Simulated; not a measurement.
# 1T-SnSe2 3 layers, AA: dipole of the cell against applied field, fitted and tested on a withheld row

System: 1T-SnSe2 3 layers, AA, 6 Se and 3 Sn in the cell. Cell as run: a = 3.835, b = 3.835, c = 33.197 Å, angles 90.0, 90.0, 120.0°, 9 atoms. From the study “3-layer 1T-SnSe2 (AA) in a perpendicular field”.

Method: plane-wave DFT, PBE-D3(BJ), built-in PAW; response to a field along the normal, atoms held. The program's warnings: xc potential rough in thin density. Semilocal functionals give gaps that are too small, and excitons are not included. Spin-orbit coupling is left out, which matters for the bands of elements this heavy.

The table, with one value held back:

```
applied field (V/Å)  dipole of the cell (e·Å)
               -0.4                   -0.4615
               -0.3                   -0.3460
               -0.2                   -0.2306
               -0.1                         ?
              -0.05                   -0.0576
                  0                    0.0000
               0.05                    0.0576
                0.1                    0.1153
                0.2                    0.2306
                0.3                    0.3460
                0.4                    0.4615
```

**Question.** Fit the rows given and predict the dipole of the cell at applied field = -0.1 V/Å.

**Law.** In a weak field the induced dipole is proportional to the field, so the points should lie on a straight line whose intercept is the permanent dipole. In symbols, p = c0 + c1 F, with dipole of the cell in e·Å.

**Fit.** Least squares on 10 rows: the means are 0.01 for F and 0.01153 for the value; the sums about the means are Sxx = 0.594 and Sxy = 0.685177. So c1 = Sxy/Sxx = 1.1535 and c0 = 0.01153 − c1 × 0.01 = -4.9663e-6.

```
applied field (V/Å)  computed       fit  computed − fit
               -0.4   -0.4615  -0.46140        -0.00010
               -0.3   -0.3460  -0.34605         0.00005
               -0.2   -0.2306  -0.23070         0.00010
              -0.05   -0.0576  -0.05768         0.00008
                  0    0.0000   0.00000         0.00000
               0.05    0.0576   0.05767        -0.00007
                0.1    0.1153   0.11535        -0.00005
                0.2    0.2306   0.23070        -0.00010
                0.3    0.3460   0.34605        -0.00005
                0.4    0.4615   0.46140         0.00010
```

The slope, 1.15 e Å²/V, is the response of the cell; times 14.40 eV Å it is a polarisability volume α of 16.6 Å³. Over the cell's area of 12.74 Å², 4πα/A = 16.4 Å, which in a slab model is d (1 − 1/ε).

**Prediction.** At applied field = -0.1 V/Å the law predicts -0.11535 e·Å. The computed value is -0.1153 e·Å, within one unit of its last digit of the prediction. The row lies between fitted rows, so this is an interpolation. The miss is of the size of the rounding of the printed values.

Measured cost of this study's runs, whether or not they are used above (PBE-D3(BJ), SnSe2, 9 atoms, k-mesh 12×12×1, cutoff 420 eV), all on 4 threads of Intel Xeon at 2.50GHz (Skylake/Cascade Lake), shared host:

| run | runs | wall time |
| --- | --- | --- |
| SCF, bands and DOS | 1 | 78 s |
| SCF and bands | 10 | 81 to 91 s each |

[Logs are printed without paths, hosts, clocks, repeated set-up lines and the standing remarks that a program may print on its own settings, such as how far it seeks lower states.]

[Hosts, paths, dates, database ids (printed as entryN), source tags and the programs' standing remarks are cut or masked in the printed files.]

[Maps of the electrostatic potential energy from the program leave out the sawtooth potential of an applied field or a dipole correction, so their vacuum need not be flat; planar profiles and work functions include it.]
